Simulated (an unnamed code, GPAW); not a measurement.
# Te/Mo(110): simulated STM images

Aim: Tersoff-Hamann images of Te/Mo(110) at several biases.

Main program and level: GPAW 26.7.0 and the unnamed code; unnamed-code plane waves; slab in vacuum with a dipole correction, relaxation; PAW set soft_1, in the first sound run; inputs show where later runs differ.

Most raw output is cut from this account.

## (1) The structure

The cell holds 18 atoms: 16 Mo and 2 Te. Cell: a = 5.456 Å, b = 5.456 Å, c = 25.348 Å, α = 90.0°, β = 90.0°, γ = 70.5°. Vacuum lies along c.

## (2) Relaxation

The atoms are relaxed first, since the surface dipole, and with it the work function, follows the positions of the outer layers. The lowest 8 atoms are held at bulk positions and keep their forces.

The input, input.yaml:

```yaml
crystal:
  lattice:
    - [4.4547727215, -3.15, 0.0]
    - [4.4547727215, 3.15, 0.0]
    - [0.0, 0.0, 25.3479186363]
  atoms:
    - { symbol: Mo, position: [0.0, 0.0, 0.315607767] }
    - { symbol: Mo, position: [0.25, 0.25, 0.4034803215] }
    - { symbol: Mo, position: [0.0, 0.0, 0.491352876] }
    - { symbol: Mo, position: [0.25, 0.25, 0.5792254304] }
    - { symbol: Mo, position: [0.0, 0.5, 0.315607767] }
    - { symbol: Mo, position: [0.25, 0.75, 0.4034803215] }
    - { symbol: Mo, position: [0.0, 0.5, 0.491352876] }
    - { symbol: Mo, position: [0.25, 0.75, 0.5792254304] }
    - { symbol: Mo, position: [0.5, 0.0, 0.315607767] }
    - { symbol: Mo, position: [0.75, 0.25, 0.4034803215] }
    - { symbol: Mo, position: [0.5, 0.0, 0.491352876] }
    - { symbol: Mo, position: [0.75, 0.25, 0.5792254304] }
    - { symbol: Mo, position: [0.5, 0.5, 0.315607767] }
    - { symbol: Mo, position: [0.75, 0.75, 0.4034803215] }
    - { symbol: Mo, position: [0.5, 0.5, 0.491352876] }
    - { symbol: Mo, position: [0.75, 0.75, 0.5792254304] }
    - { symbol: Te, position: [0.42, 0.42, 0.684392233] }
    - { symbol: Te, position: [0.92, 0.92, 0.684392233] }
kpoints:
  mp_grid: { grid: [6, 6, 1] }
hamiltonian:
  xc: pbe
  pseudopotentials: { kind: paw, paw: { folder: soft_1 } }
scf:
  occupations: { method: fermi_dirac, width: 0.1 }
efield:
  axis: 3
  dipole_correction: true
  ramp_width: 0.05
relax:
  f_tol: 0.02
  max_steps: 60
  constraints: [{ sites: [0, 1, 4, 5, 8, 9, 12, 13] }]
output:
  write_potential: true
  write_density: true
  volumetric_format: npy
```

Command:

```sh
dft run input.yaml --threads 4 --pin off --max-ram 8192MiB --backend cpu --events-out ev --progress --plain --runs-dir out
```

Wall time 5.9 min (4 threads of Arm Neoverse V1, shared host); peak memory 2.6 GiB; 23 min of CPU time.

Step by step:

```
step  energy less that of the first step (eV)  largest force component (eV/Å)
   1                                   0.0000                          1.7601
   2                                  -0.7143                          1.2110
   3                                  -1.0618                          0.3859
   4                                  -1.2537                          0.3406
   5                                  -1.3653                          0.1765
   6                                  -1.4169                          0.0449
   7                                  -1.4200                          0.0218
   8                                  -1.4203                          0.0060
```

The run keeps the 4 symmetry operations that it works with, so distortions that break them were not tested.

The atoms that moved most (Å):

```
atom      dx     dy      dz  length
Te17   0.713  0.000  -0.525   0.885
Te18   0.713  0.000  -0.525   0.885
 Mo8  -0.001  0.000  -0.077   0.077
Mo12  -0.001  0.000  -0.077   0.077
Mo16   0.000  0.000   0.073   0.073
 Mo4   0.000  0.000   0.073   0.073
 Mo7   0.000  0.000   0.059   0.059
Mo11   0.000  0.000   0.059   0.059
```

This step gave:

- free energy: -93251.5445 eV
- smearing term TS: 0.4398 eV
- symmetry operations: 4
- upper work function: 3.892 eV
- lower work function: 4.629 eV
- dipole along the normal: 0.1144 e·Å
- dipole field: 0.02909 V/Å
- vacuum level above: 9.876 eV
- vacuum level below: 10.61 eV

The electrostatic potential energy of an electron (with the applied field's), less the Fermi level, planar mean oscillates, so the rows of the table below give means over windows of 2.25 Å about each position, cut where the curve ends. Its maxima inside the range that stand out by 2 % of the span (Å: eV): 9.2: -2.21, 11.4: -2.36, 13.5: -2.56, 15.8: -2.45. Its minima: 8.0: -22.6, 10.3: -23.0, 12.5: -22.7, 14.6: -22.6, 16.3: -5.27.

Table of electrostatic potential energy of an electron (with the applied field's), less the Fermi level, planar mean by z; means over each step:

```
z (Å)  electrostatic potential energy of an electron (with the applied field's), less the Fermi level, planar mean (eV)
 1.12                                                                                                              4.58
 3.38                                                                                                              4.63
 5.62                                                                                                              4.01
 7.88                                                                                                             -11.9
10.12                                                                                                             -12.5
12.38                                                                                                             -12.5
14.62                                                                                                             -12.6
16.88                                                                                                             -3.43
19.12                                                                                                              3.60
21.38                                                                                                              3.89
23.62                                                                                                              3.89
```

The valence density, planar mean oscillates, so the rows of the table below give means over windows of 2.18 Å about each position, cut where the curve ends. Its maxima inside the range that stand out by 2 % of the span (Å: e/Å³): 8.0: 1.63, 10.3: 1.61, 12.5: 1.60, 14.6: 1.61, 16.8: 1.07. Its minima: 9.2: 0.325, 11.4: 0.322, 13.5: 0.336, 15.9: 0.259.

The valence density, planar mean by z; means over each step:

```
z (Å)  valence density, planar mean (e/Å³)
 3.27                               6.8e-5
 5.45                               0.0120
 7.63                                0.832
 9.81                                0.901
11.99                                0.897
14.17                                0.903
16.35                                0.584
18.53                               0.0550
20.71                               1.4e-4
```

The relaxation lowered the energy of the cell by 1.42 eV.

## (3) The slab's potential

With the geometry fixed, the planar mean of the potential gives the vacuum level on each side.

This step: GPAW, PAW setups; slab in vacuum (GPAW 26.7.0).

The input, run.py:

```python
import json
import numpy as np
from ase import Atoms
from ase.dft.stm import STM
from gpaw import GPAW, PW

slab = Atoms(
    ['Mo', 'Mo', 'Mo', 'Mo', 'Mo', 'Mo', 'Mo', 'Mo', 'Mo', 'Mo', 'Mo', 'Mo', 'Mo', 'Mo', 'Mo', 'Mo', 'Te', 'Te'],
    positions=[
        [0.00000, 0.00000, 8.00000],
        [2.22739, 0.00000, 10.22739],
        [-0.00008, 0.00000, 12.41982],
        [2.22702, 0.00000, 14.75546],
        [2.22739, 1.57500, 8.00000],
        [4.45477, 1.57500, 10.22739],
        [2.22764, 1.57500, 12.51348],
        [4.45427, 1.57500, 14.60470],
        [2.22739, -1.57500, 8.00000],
        [4.45477, -1.57500, 10.22739],
        [2.22764, -1.57500, 12.51348],
        [4.45427, -1.57500, 14.60470],
        [4.45477, 0.00000, 8.00000],
        [6.68216, 0.00000, 10.22739],
        [4.45469, 0.00000, 12.41982],
        [6.68179, 0.00000, 14.75546],
        [4.45508, -0.00000, 16.82323],
        [8.90985, -0.00000, 16.82323]],
    cell=[[4.45477, -3.15, 0.0], [4.45477, 3.15, 0.0], [0.0, 0.0, 25.34792]],
    pbc=[True, True, False])

slab.calc = GPAW(mode=PW(400), xc='PBE', kpts={'size': (6, 6, 1), 'gamma': True},
                 occupations={'name': 'fermi-dirac', 'width': 0.1}, nbands='160%',
                 convergence={'density': 1e-05}, maxiter=200,
                 poissonsolver={'dipolelayer': 'xy'},
                 symmetry={'tolerance': 1e-3}, txt='slab.txt')
result = {}
energy = slab.get_potential_energy()
fermi = slab.calc.get_fermi_level()
v = slab.calc.get_electrostatic_potential().mean((0, 1)) - fermi
n = slab.calc.get_pseudo_density().mean((0, 1))
L = slab.cell[2, 2]
z = np.arange(len(v)) * L / len(v)
low, high = slab.positions[:, 2].min(), slab.positions[:, 2].max()
below, above = np.interp([low - 5.8, high + 5.8], z, v)
slopes = [np.interp(x, z, np.gradient(v, z)) for x in (low - 5.8, high + 5.8)]
eps = np.array([[slab.calc.get_eigenvalues(k, s) for k in range(len(slab.calc.get_ibz_k_points()))]
                for s in range(slab.calc.get_number_of_spins())]) - fermi
top, bottom = eps[eps < 0].max(), eps[eps > 0].min()
dipole = slab.get_dipole_moment()[2]
print(f'energy {energy:.4f} eV, Fermi level {fermi:.4f} eV, dipole {dipole:.5f} e A')
print(f'potential 5.8 A off the faces, from the Fermi level: lower {below:.4f} eV, upper {above:.4f} eV')
print(f'slope of the potential there: lower {slopes[0]:.5f}, upper {slopes[1]:.5f} eV/A')
print(f'nearest levels on the mesh: {top:.4f} and {bottom:.4f} eV')
print('magnetic moment', round(slab.get_magnetic_moment(), 3))
result.update(energy=energy, fermi=fermi, dipole=dipole, below=below, above=above, slopes=slopes, edges=[top, bottom],
              z=z.tolist(), v=v.tolist(), n=n.tolist(), positions=slab.positions.tolist(),
              forces=slab.get_forces(apply_constraint=False).tolist(), moments=slab.get_magnetic_moments().tolist())

# Images need the states of the whole zone, up to time reversal
slab.calc = slab.calc.fixed_density(symmetry={'point_group': False}, txt='states.txt', nbands='250%',
                                    convergence={'bands': 'CBM+1.8'})
stm = STM(slab)
result['stm'] = []
for bias in [-2.0, -1.0, 1.5]:
    height = high + 4.0
    current = stm.get_averaged_current(bias, height)
    x, y, h = stm.scan(bias, current)
    i, f = divmod(height / L * stm.ldos.shape[2], 1)
    I = abs((1 - f) * stm.ldos[:, :, int(i)] + f * stm.ldos[:, :, int(i) + 1])
    print(f'bias {bias} V: mean current at 4.0 A {current:.4e}, corrugation {np.ptp(h):.4f} A')
    result['stm'].append(dict(bias=bias, current=current, h=(h - high).tolist(), I=I.tolist()))
json.dump(result, open('result.json', 'w'))
```

Command:

```sh
OMP_NUM_THREADS=1 OPENBLAS_NUM_THREADS=1 python run.py
```

This step gave:

```yaml
dipole_along_the_normal: 0.1098 e·Å
levels_nearest_the_fermi_level_on_the_mesh: -0.01311, 0.03956 eV from the Fermi level
upper_work_function: 3.911 eV
lower_work_function: 4.622 eV
corrugation_minus_2: 0.3792 Å
corrugation_minus_1: 0.3245 Å
corrugation_1p5: 0.03317 Å
```

The electrostatic potential energy of an electron (without an applied field's), less the Fermi level, planar mean by z:

z (Å), electrostatic potential energy of an electron (without an applied field's), less the Fermi level, planar mean (eV) and a bar from the least value:
```
      0.0        4.3 ##############################
      0.5        4.6 ##############################
      1.0        4.6 ##############################
      1.5        4.6 ##############################
      2.0        4.6 ##############################
      2.5        4.6 ##############################
      3.0        4.6 ##############################
      3.5        4.6 ##############################
      4.0        4.6 ##############################
      4.5        4.6 ##############################
      5.0        4.6 ##############################
      5.5        4.4 ##############################
      6.0        4.1 #############################
      6.5        2.8 ############################
      7.0       -1.2 #########################
      7.5      -13.5 #############
      8.0      -28.0 
      8.5      -13.7 #############
      9.0       -2.5 #######################
      9.5       -6.7 ####################
     10.0      -24.4 ###
     10.5      -22.8 #####
     11.0       -5.7 ####################
     11.5       -2.9 #######################
     12.0      -15.2 ############
     12.5      -28.1 
     13.0      -12.7 ##############
     13.5       -2.6 #######################
     14.0       -8.1 ##################
     14.5      -25.3 ###
     15.0      -21.0 #######
     15.5       -5.4 #####################
     16.0       -2.7 #######################
     16.5      -11.1 ################
     17.0      -13.9 #############
     17.5       -3.1 #######################
     18.0        2.1 ############################
     18.5        3.5 #############################
     19.0        3.8 #############################
     19.5        3.9 #############################
     20.0        3.9 #############################
     20.5        3.9 #############################
     21.0        3.9 #############################
     21.5        3.9 #############################
     22.0        3.9 #############################
     22.5        3.9 #############################
     23.0        3.9 #############################
     23.5        3.9 #############################
     24.0        3.9 #############################
     24.5        3.9 #############################
     25.0        4.0 #############################
```

The pseudo valence density, planar mean by z:

z (Å), pseudo valence density, planar mean (e/Å³) and a bar:
```
      4.0       0.00 
      4.5       0.00 
      5.0       0.00 
      5.5       0.01 
      6.0       0.02 
      6.5       0.05 #
      7.0       0.19 ###
      7.5       0.78 ############
      8.0       1.96 ##############################
      8.5       0.78 ############
      9.0       0.34 #####
      9.5       0.45 #######
     10.0       1.52 #######################
     10.5       1.39 #####################
     11.0       0.42 ######
     11.5       0.34 #####
     12.0       0.87 #############
     12.5       1.91 #############################
     13.0       0.74 ###########
     13.5       0.34 #####
     14.0       0.53 ########
     14.5       1.64 #########################
     15.0       1.27 ###################
     15.5       0.37 ######
     16.0       0.26 ####
     16.5       0.21 ###
     17.0       0.13 ##
     17.5       0.21 ###
     18.0       0.08 #
     18.5       0.02 
     19.0       0.00 
     19.5       0.00 
     20.0       0.00 
     20.5       0.00
```

Tip height over the top atom over a1 and a2. Sample bias -2 V, constant current at the mean current 4.0 Å over the top atom.

Ten even steps from '_' (3.77 Å) to '@' (4.15 Å):
```
@@@@@@@@%%%%##**++--::..__________..::--==**####%%@@@@
@@@@@@@@%%%%##**++==--::..________....::==++**##%%%%@@
@@@@@@@@%%%%####**++==--::....______..::--==++**##%%%%
%%%%%%%%%%%%####****++==--::::....__....::--==++**####
##%%%%%%%%%%######****++====--::::........::--==++**##
**##################******++==----::........::--==++**
++****####################**++++==--::........::--====
==++++****########%%%%%%####****++==--::........::::--
----==++****####%%%%%%%%%%%%####**++==--::..........::
::::--==++****##%%%%@@@@@@%%%%%%##**++==--::..____....
....::--==++**##%%%%@@@@@@@@@@%%%%##**++==--::..______
____..::--==**####%%@@@@@@@@@@@@%%%%##**++--::..______
______..::==++**##%%%%@@@@@@@@@@@@%%##**++==--::..____
______..::--==++**##%%@@@@@@@@@@@@%%%%##**++==::..____
________..::--++**##%%%%@@@@@@@@@@@@%%####**==--::..__
..______..::--==++**##%%%%@@@@@@@@@@%%%%##**++==--::..
::....____..::--==++**##%%%%%%@@@@@@%%%%##****++==--::
--::..........::--==++**####%%%%%%%%%%%%####****++==--
==--::::........::--==++****####%%%%%%########****++++
++====--::........::--==++++**####################****
****++==--::........::----==++******##################
####**++==--::........::::--====++****######%%%%%%%%%%
%%####**++==--::....__....::::--==++****####%%%%%%%%%%
@@%%%%##**++==--::..______....::--==++**####%%%%@@@@@@
@@@@%%%%##**++==::....________..::--==++**##%%%%@@@@@@
@@@@@@%%####**==--::..__________..::--++**##%%%%@@@@@@
@@@@@@@@%%##**++==--::..________..::--==++**##%%@@@@@@
```
Columns: a1 from 0 to 0.963; rows upwards: a2 from 0 to 0.963.

Local density of states summed over the bias window over a1 and a2. Sample bias -2 V, constant height 4.0 Å over the top atom.

Ten even steps from '_' (3.20 × 1e-6 arbitrary) to '@' (7.91 × 1e-6 arbitrary):
```
@@@@@@%%##**++==--::..______________..::--==++**##%%@@
@@@@@@%%%%##**++--::::..______________..::--==**####%%
%%%%%%%%%%##**++==--::::..____________....::--++**####
####%%%%####**++++==--::::....__________..::::==++****
****######******++++==----::::....________..::::--==++
++++**************++++====----::....________..::::--==
--==++++++************++++====--::....________....::--
::----==++++********##******++==--::::..________....::
..::::--==++++****##########**++==----::..__________..
....::::--==++**####%%%%%%%%####**++--::....__________
____..::::--==++**##%%%%@@@@%%####**==--::....________
______..::--==++**##%%@@@@@@@@%%####++==--::..________
________..::--==**##%%@@@@@@@@@@%%##**++==--::..______
________..::--==++**##%%@@@@@@@@@@%%##**==--::..______
__________..::--==++####%%@@@@@@@@%%##**++==--::..____
__________....::--==**####%%@@@@%%%%##**++==--::::..__
..__________....::--++**####%%%%%%%%####**++==--::::..
....__________..::----==++**##########****++++==--::::
::::....________..::::--==++******##********++++==----
----::....________....::--====++++************++++++==
++==--::::..________....::----====++++**************++
**++==----::..________....::::----==++++******######**
##****++==--::..__________....::::--==++++**####%%%%##
%%####**++--::....____________..::::--==++**##%%%%%%%%
@@%%####**==--::..______________..::::--++**##%%%%@@@@
@@@@%%##**++==--::..______________..::--==++**##%%@@@@
@@@@@@%%##**++--::....____________....::--++**##%%@@@@
```
Columns: a1 from 0 to 0.963; rows upwards: a2 from 0 to 0.963.

Tip height over the top atom over a1 and a2. Sample bias -1 V, constant current at the mean current 4.0 Å over the top atom.

Ten even steps from '0' (3.79 Å) to '9' (4.12 Å):
```
999998765421000001235678899
999998876542100001124567889
999999877654211000123456788
899999887665432110112345678
788999887766543221111234567
778888888877654332111123456
667788888888766543211112345
456777888888877654321111223
345667888999888765432111112
224566788999998876543210011
112456788999999887654321000
001245678899999988765321000
000134567899999998876432100
000123467889999999876543100
000012356788999999887654210
100012345678899999988765421
211001234567889999988766542
321111123456788899988876654
432211112345677888888877765
654321111234566788888888776
765432111123345677888888887
776543211112234566778899988
887654321101123456678899999
988765432100011245677899999
998876542110000124567889999
999887653210000012456789999
999987764321000012346778999
```
Columns: a1 from 0 to 0.963; rows upwards: a2 from 0 to 0.963.

Local density of states summed over the bias window over a1 and a2. Sample bias -1 V, constant height 4.0 Å over the top atom.

Ten even steps from '0' (1.70 × 1e-6 arbitrary) to '9' (3.62 × 1e-6 arbitrary):
```
999887653210000000123457889
999987654321000000012346778
889888765432110000011235678
788888776543211000001123567
677888776654322110000122345
566777777665443211000011234
455677777776654321100001123
334566778887765432210000112
223456678888776543221000001
112345678888887765321100000
001234567889998776432110000
000123467789999877543210000
000112456789999987654321000
000012345678999998765421100
000001234577899998776432100
000001123467789998876543210
100000112356778888887654321
210000012234567788887665432
321100001223456778887766543
432110000112345667777777655
543211000011234456677777766
654322100001122345667788877
776542110000011234567788888
887653211000001123456788898
987764321000000012345678999
998875432100000001235678899
999876543210000001234567899
```
Columns: a1 from 0 to 0.963; rows upwards: a2 from 0 to 0.963.

(Continued in part 2 of 3.)

[Logs are printed without paths, hosts, clocks, repeated set-up lines and the standing remarks that a program may print on its own settings, such as how far it seeks lower states.]

[Hosts, paths, dates, database ids (printed as entryN), source tags and the programs' standing remarks are cut or masked in the printed files.]
